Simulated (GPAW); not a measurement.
# 1T-NiSe2 monolayer: simulated STM images

What would a tunnelling microscope show on 1T-NiSe2 monolayer?

Program: GPAW 26.7.0. Level of theory: GPAW, PAW setups; layer in a repeated cell with vacuum, relaxation of atoms and in-plane cell, in the first sound run; inputs show where later runs differ. Results are calculated unless marked as measured.

Report form: the programs' logs are mostly left out.

## (1) Set-up

The cell holds 3 atoms: 2 Se and 1 Ni. Cell: a = 3.550 Å, b = 3.550 Å, c = 20.241 Å, α = 90.0°, β = 90.0°, γ = 120.0°. Vacuum lies along c.

## (2) Relaxation

The atoms are relaxed first, since the surface dipole, and with it the work function, follows the positions of the outer layers.

Contents of run.py:

```python
import json
import numpy as np
from ase import Atoms
from ase.filters import FrechetCellFilter
from ase.optimize import BFGS
from gpaw import GPAW, PW

slab = Atoms(
    ['Se', 'Ni', 'Se'],
    positions=[
        [1.77500, 1.02480, 9.00000],
        [0.00000, 0.00000, 10.12074],
        [-0.00000, 2.04959, 11.24148]],
    cell=[[3.55, 0.0, 0.0], [-1.775, 3.07439, 0.0], [0.0, 0.0, 20.2415]],
    pbc=[True, True, True])

slab.calc = GPAW(mode=PW(600), xc='PBE', kpts={'size': (9, 9, 1), 'gamma': True},
                 occupations={'name': 'fermi-dirac', 'width': 0.05}, nbands='160%',
                 convergence={'density': 1e-05}, maxiter=200,
                 symmetry={'tolerance': 1e-3}, txt='slab.txt')
result = {}
# The in-plane cell is free; stress needs a cell that repeats along all three vectors
path = []
opt = BFGS(FrechetCellFilter(slab, mask=[1, 1, 0, 0, 0, 1]), maxstep=0.2)
opt.attach(lambda: path.append((slab.get_potential_energy(), slab.positions.tolist(), slab.get_forces().tolist())))
result['relaxed'] = bool(opt.run(fmax=0.02, steps=45))
result['path'] = path
result['cell'] = slab.cell.tolist()
print('in-plane lattice', slab.cell.cellpar().round(4)[[0, 1, 5]])
energy = slab.get_potential_energy()
fermi = slab.calc.get_fermi_level()
v = slab.calc.get_electrostatic_potential().mean((0, 1)) - fermi
n = slab.calc.get_pseudo_density().mean((0, 1))
L = slab.cell[2, 2]
z = np.arange(len(v)) * L / len(v)
low, high = slab.positions[:, 2].min(), slab.positions[:, 2].max()
below, above = np.interp([low - 6.8, high + 6.8], z, v)
slopes = [np.interp(x, z, np.gradient(v, z)) for x in (low - 6.8, high + 6.8)]
eps = np.array([[slab.calc.get_eigenvalues(k, s) for k in range(len(slab.calc.get_ibz_k_points()))]
                for s in range(slab.calc.get_number_of_spins())]) - fermi
top, bottom = eps[eps < 0].max(), eps[eps > 0].min()
dipole = slab.get_dipole_moment()[2]
print(f'energy {energy:.4f} eV, Fermi level {fermi:.4f} eV, dipole {dipole:.5f} e A')
print(f'potential 6.8 A off the faces, from the Fermi level: lower {below:.4f} eV, upper {above:.4f} eV')
print(f'slope of the potential there: lower {slopes[0]:.5f}, upper {slopes[1]:.5f} eV/A')
print(f'nearest levels on the mesh: {top:.4f} and {bottom:.4f} eV')
print('magnetic moment', round(slab.get_magnetic_moment(), 3))
result.update(energy=energy, fermi=fermi, dipole=dipole, below=below, above=above, slopes=slopes, edges=[top, bottom],
              z=z.tolist(), v=v.tolist(), n=n.tolist(), positions=slab.positions.tolist(),
              forces=slab.get_forces(apply_constraint=False).tolist(), moments=slab.get_magnetic_moments().tolist())
json.dump(result, open('result.json', 'w'))
```

The run is started by

```
$ OMP_NUM_THREADS=1 OPENBLAS_NUM_THREADS=1 python run.py
```

Wall time 5.2 min (1 thread of Arm Neoverse V2, shared host); peak memory 0.33 GiB.

This run has no spin polarisation, although Ni can carry a moment.

Numbers from this step:

```yaml
dipole_along_the_normal: -3.24e-5 e·Å
levels_nearest_the_fermi_level_on_the_mesh: -0.06706, 0.1391 eV from the Fermi level
```

Table of electrostatic potential energy of an electron (without an applied field's), less the Fermi level, planar mean by z:

```tsv
z (Å)	electrostatic potential energy of an electron (without an applied field's), less the Fermi level, planar mean (eV)
0.0	4.97
0.5	4.97
1.0	4.97
1.5	4.97
2.0	4.97
2.5	4.97
3.0	4.97
3.5	4.97
4.0	4.97
4.5	4.97
5.0	4.97
5.5	4.97
6.0	4.96
6.5	4.92
7.0	4.77
7.5	4.12
8.0	1.35
8.5	-8.81
9.0	-16.7
9.5	-6.78
10.0	-8.84
10.5	-6.94
11.0	-10.9
11.5	-16.0
12.0	-2.16
12.5	3.25
13.0	4.57
13.5	4.87
14.0	4.95
14.5	4.97
15.0	4.97
15.5	4.97
16.0	4.97
16.5	4.97
17.0	4.97
17.5	4.97
18.0	4.97
18.5	4.97
19.0	4.97
19.5	4.97
20.0	4.97
```

Table of pseudo valence density, planar mean by z:

```tsv
z (Å)	pseudo valence density, planar mean (e/Å³)
5.5	1.4e-4
6.0	5.5e-4
6.5	0.00223
7.0	0.00941
7.5	0.0408
8.0	0.159
8.5	0.326
9.0	0.273
9.5	0.548
10.0	1.78
10.5	0.973
11.0	0.432
11.5	0.236
12.0	0.264
12.5	0.0798
13.0	0.0187
13.5	0.00432
14.0	0.00105
14.5	2.7e-4
15.0	7.0e-5
```

The relaxation lowered the energy of the cell by 0.166 eV (energies extrapolated to zero smearing; the optimiser's log prints free energies). The largest force left on a free atom is 0.0053 eV/Å.

## (3) Plane waves, PBE

The work function is the vacuum plateau of the electrostatic potential less the Fermi level; a dipole layer lets the two faces have plateaus of their own.

This step: GPAW, PAW setups; slab in vacuum (GPAW 26.7.0).

The cell differs from the one that the last finished run ended in (c 20.241 → 20.495 Å).

Contents of run.py:

```python
import json
import numpy as np
from ase import Atoms
from ase.dft.stm import STM
from gpaw import GPAW, PW

slab = Atoms(
    ['Se', 'Ni', 'Se'],
    positions=[
        [1.76973, 1.02176, 9.00000],
        [-0.00000, -0.00000, 10.24768],
        [0.00000, 2.04351, 11.49535]],
    cell=[[3.53947, 0.0, 0.0], [-1.76973, 3.06527, 0.0], [0.0, 0.0, 20.4954]],
    pbc=[True, True, False])

slab.calc = GPAW(mode=PW(400), xc='PBE', kpts={'size': (9, 9, 1), 'gamma': True},
                 occupations={'name': 'fermi-dirac', 'width': 0.05}, nbands='160%',
                 convergence={'density': 1e-05}, maxiter=200,
                 poissonsolver={'dipolelayer': 'xy'},
                 symmetry={'tolerance': 1e-3}, txt='slab.txt')
result = {}
energy = slab.get_potential_energy()
fermi = slab.calc.get_fermi_level()
v = slab.calc.get_electrostatic_potential().mean((0, 1)) - fermi
n = slab.calc.get_pseudo_density().mean((0, 1))
L = slab.cell[2, 2]
z = np.arange(len(v)) * L / len(v)
low, high = slab.positions[:, 2].min(), slab.positions[:, 2].max()
below, above = np.interp([low - 6.8, high + 6.8], z, v)
slopes = [np.interp(x, z, np.gradient(v, z)) for x in (low - 6.8, high + 6.8)]
eps = np.array([[slab.calc.get_eigenvalues(k, s) for k in range(len(slab.calc.get_ibz_k_points()))]
                for s in range(slab.calc.get_number_of_spins())]) - fermi
top, bottom = eps[eps < 0].max(), eps[eps > 0].min()
dipole = slab.get_dipole_moment()[2]
print(f'energy {energy:.4f} eV, Fermi level {fermi:.4f} eV, dipole {dipole:.5f} e A')
print(f'potential 6.8 A off the faces, from the Fermi level: lower {below:.4f} eV, upper {above:.4f} eV')
print(f'slope of the potential there: lower {slopes[0]:.5f}, upper {slopes[1]:.5f} eV/A')
print(f'nearest levels on the mesh: {top:.4f} and {bottom:.4f} eV')
print('magnetic moment', round(slab.get_magnetic_moment(), 3))
result.update(energy=energy, fermi=fermi, dipole=dipole, below=below, above=above, slopes=slopes, edges=[top, bottom],
              z=z.tolist(), v=v.tolist(), n=n.tolist(), positions=slab.positions.tolist(),
              forces=slab.get_forces(apply_constraint=False).tolist(), moments=slab.get_magnetic_moments().tolist())

# Images need the states of the whole zone, up to time reversal
slab.calc = slab.calc.fixed_density(symmetry={'point_group': False}, txt='states.txt', nbands='250%',
                                    convergence={'bands': 'CBM+1.3'})
stm = STM(slab)
result['stm'] = []
for bias in [-1.0, 1.0]:
    height = high + 3.0
    current = stm.get_averaged_current(bias, height)
    x, y, h = stm.scan(bias, current)
    i, f = divmod(height / L * stm.ldos.shape[2], 1)
    I = abs((1 - f) * stm.ldos[:, :, int(i)] + f * stm.ldos[:, :, int(i) + 1])
    print(f'bias {bias} V: mean current at 3.0 A {current:.4e}, corrugation {np.ptp(h):.4f} A')
    result['stm'].append(dict(bias=bias, current=current, h=(h - high).tolist(), I=I.tolist()))
json.dump(result, open('result.json', 'w'))
```

Run time: 1.8 min. Hardware: 1 thread; peak memory 0.35 GiB.

Numbers from this step:

| Property | Result |
| --- | --- |
| dipole along the normal | -2.44e-4 e·Å |
| levels nearest the Fermi level on the mesh | -0.06850, 0.1403 eV from the Fermi level |
| upper work function | 4.977 eV |
| lower work function | 4.970 eV |
| corrugation -1 | 0.3320 Å |
| corrugation 1 | 0.3567 Å |

Table of electrostatic potential energy of an electron (without an applied field's), less the Fermi level, planar mean by z:

```tsv
z (Å)	electrostatic potential energy of an electron (without an applied field's), less the Fermi level, planar mean (eV)
0	4.97
1	4.97
2	4.97
3	4.97
4	4.97
5	4.97
6	4.96
7	4.82
8	2.46
9	-17.6
10	-7.95
11	-8.25
12	-5.05
13	4.39
14	4.94
15	4.97
16	4.98
17	4.98
18	4.98
19	4.98
20	4.98
```

The pseudo valence density, planar mean oscillates, so the rows of the table below give means over windows of 1 Å about each position, cut where the curve ends. Its maxima inside the range that stand out by 2 % of the span (Å: e/Å³): 8.5: 0.330, 10.2: 2.01, 12.0: 0.330. Its minima: 9.0: 0.200, 11.5: 0.200.

Table of pseudo valence density, planar mean by z; means over each step:

```tsv
z (Å)	pseudo valence density, planar mean (e/Å³)
5	3.6e-5
6	5.5e-4
7	0.00934
8	0.138
9	0.320
10	1.25
11	0.578
12	0.246
13	0.0399
14	0.00218
15	1.3e-4
```

Tip height over the top atom over a1 and a2. Sample bias -1 V, constant current at the mean current 3.0 Å over the top atom.

Ten even steps from '_' (2.83 Å) to '@' (3.17 Å):
```
____::--==++****####****++==--::____
..::--==++**##%%%%%%##**++==--::..__
::--==++**##%%%%%%%%##**++==--::....
--==++**%%%%@@@@@@%%%%**++==--::..::
==++**##%%@@@@@@@@%%##**++==--::::--
==**##%%@@@@@@@@@@%%##**==--::::::--
++**%%%%@@@@@@@@%%%%**++==--::::--==
++##%%%%@@@@@@%%%%##++==--::::::--==
++##%%%%%%%%%%%%##++==----::::----==
++**####%%####**++====--::::::--====
++************++==----::::::::----==
==++++++++++====----::::..::::----==
============----::::::::::::::::----
------------::::::::::::::::::::::--
::::::::::::::::::--------::::::::::
..__......::::------==------::::....
______..::----============----::..__
____..::--====++++++++++====--::..__
```
Columns: a1 from 0 to 0.944; rows upwards: a2 from 0 to 0.944.

Local density of states summed over the bias window over a1 and a2. Sample bias -1 V, constant height 3.0 Å over the top atom.

Ten even steps from '_' (0.67 × 1e-4 arbitrary) to '@' (1.40 × 1e-4 arbitrary):
```
______..::--==++++++++==--::..______
____..::==++****##****++==::..______
....::==++**##%%%%##**++==::....____
..::==++**%%%%@@%%%%**++==::....__..
::--++**%%@@@@@@@@%%**++--::........
--==**##%%@@@@@@%%##**==--::......::
--++**%%@@@@@@@@%%**++--::........::
==++##%%%%@@%%%%##++==--::......::--
==++**##%%%%##**++==--::........::--
==++**********++==--::..........::--
--==++++++++==----::....____....::--
----======----::::....______....::::
::::::::::::::........____........::
....................................
..____..............................
__________......::::::::::......____
________....::::--------::::....____
______....::----======----::....____
```
Columns: a1 from 0 to 0.944; rows upwards: a2 from 0 to 0.944.

Tip height over the top atom over a1 and a2. Sample bias 1 V, constant current at the mean current 3.0 Å over the top atom.

Ten even steps from '_' (2.83 Å) to '@' (3.19 Å):
```
__..::--==++****####****++==--::..__
..::--==++**##%%%%%%##**++==--::....
::--==++##%%%%%%%%%%%%##++==--::....
--==++##%%%%@@@@@@%%%%##++==--::..::
==++**%%%%@@@@@@@@%%%%**++==::::::::
==**##%%@@@@@@@@@@%%##**==--::..::--
++**%%%%@@@@@@@@%%%%**++--::....::--
++##%%%%@@@@@@%%%%##++==::......::==
++##%%%%%%%%%%%%##++==--........--==
++**##%%%%%%##**++==--..______..--==
++****####****++==--..________..--==
==++++++++++==--::..__________..::--
============--::....________....::--
----------::::......______......::::
::::::::::::....................::::
..........::::::::------::::::::....
____....::::----========----::::....
____..::--====++++++++++====--::..__
```
Columns: a1 from 0 to 0.944; rows upwards: a2 from 0 to 0.944.

Local density of states summed over the bias window over a1 and a2. Sample bias 1 V, constant height 3.0 Å over the top atom.

Ten even steps from '0' (0.99 × 1e-4 arbitrary) to '9' (2.34 × 1e-4 arbitrary):
```
001223455554322100
012345666665432100
123456788765432100
124568898865421101
235689999865321111
346789998764321112
356899998653211112
456889886542110112
456788765421000012
456666654210000012
345555432100000012
334443321000000012
223322211000000112
122211110000000111
111111111000011111
000001111111111100
000011222222221100
000112334443321100
```
Columns: a1 from 0 to 0.944; rows upwards: a2 from 0 to 0.944.

The potential is flat to 3.5e-5 eV/Å where it is read, so the vacuum is wide enough.

## (4) A changed run

One more run, with changed settings.

Changes to run.py since step 3:

```diff
@@ -3,3 +3,2 @@
 from ase import Atoms
-from ase.dft.stm import STM
 from gpaw import GPAW, PW
@@ -16,4 +15,4 @@
 slab.calc = GPAW(mode=PW(400), xc='PBE', kpts={'size': (9, 9, 1), 'gamma': True},
-                 occupations={'name': 'fermi-dirac', 'width': 0.05}, nbands='160%',
-                 convergence={'density': 1e-05}, maxiter=200,
+                 occupations={'name': 'fermi-dirac', 'width': 0.05}, nbands='80%',
+                 convergence={'density': 1e-05}, maxiter=75,
                  poissonsolver={'dipolelayer': 'xy'},
@@ -42,16 +41,2 @@
               forces=slab.get_forces(apply_constraint=False).tolist(), moments=slab.get_magnetic_moments().tolist())
-
-# Images need the states of the whole zone, up to time reversal
-slab.calc = slab.calc.fixed_density(symmetry={'point_group': False}, txt='states.txt', nbands='250%',
-                                    convergence={'bands': 'CBM+1.3'})
-stm = STM(slab)
-result['stm'] = []
-for bias in [-1.0, 1.0]:
-    height = high + 3.0
-    current = stm.get_averaged_current(bias, height)
-    x, y, h = stm.scan(bias, current)
-    i, f = divmod(height / L * stm.ldos.shape[2], 1)
-    I = abs((1 - f) * stm.ldos[:, :, int(i)] + f * stm.ldos[:, :, int(i) + 1])
-    print(f'bias {bias} V: mean current at 3.0 A {current:.4e}, corrugation {np.ptp(h):.4f} A')
-    result['stm'].append(dict(bias=bias, current=current, h=(h - high).tolist(), I=I.tolist()))
 json.dump(result, open('result.json', 'w'))
```

The job ended after 0.79 s (1 thread; peak memory 0.1 GiB).

The program refused the input before any cycle.

The program's message: “ValueError: Too few bands! Electrons: 28.0, bands: 80%”

The change that led to it: nbands = "80 % of the filled bands".

## (5) Outcome

```
work function, upper and lower face : 4.977 and 4.970 eV
dipole along the normal             : -2.4e-4 e Å, near the numerical noise
corrugation at -1 V                 : 0.332 Å
corrugation at 1 V                  : 0.357 Å
```

What this shows: The tip height varies by 0.33 to 0.36 Å over the cell, much the same at every bias tried. Negative sample bias images filled states, positive bias empty ones. The images are of Tersoff-Hamann type: an s-wave tip, no tip-sample forces, heights closer than in a microscope. The small printed dipole stands for a step of 4.1 meV from the lower to the upper face, and the probes find 7.5 meV; values this small are near the numerical noise of both. The runs had no spin polarisation, so a magnetic state, which thin layers of d-metal atoms can have, wasn't tested. The layer's cell and atoms come from the relaxation; spin-orbit coupling and temperature are left out.

[Logs are printed without paths, hosts, clocks, repeated set-up lines and the standing remarks that a program may print on its own settings, such as how far it seeks lower states.]

[Hosts, paths, dates, database ids (printed as entryN), source tags and the programs' standing remarks are cut or masked in the printed files.]
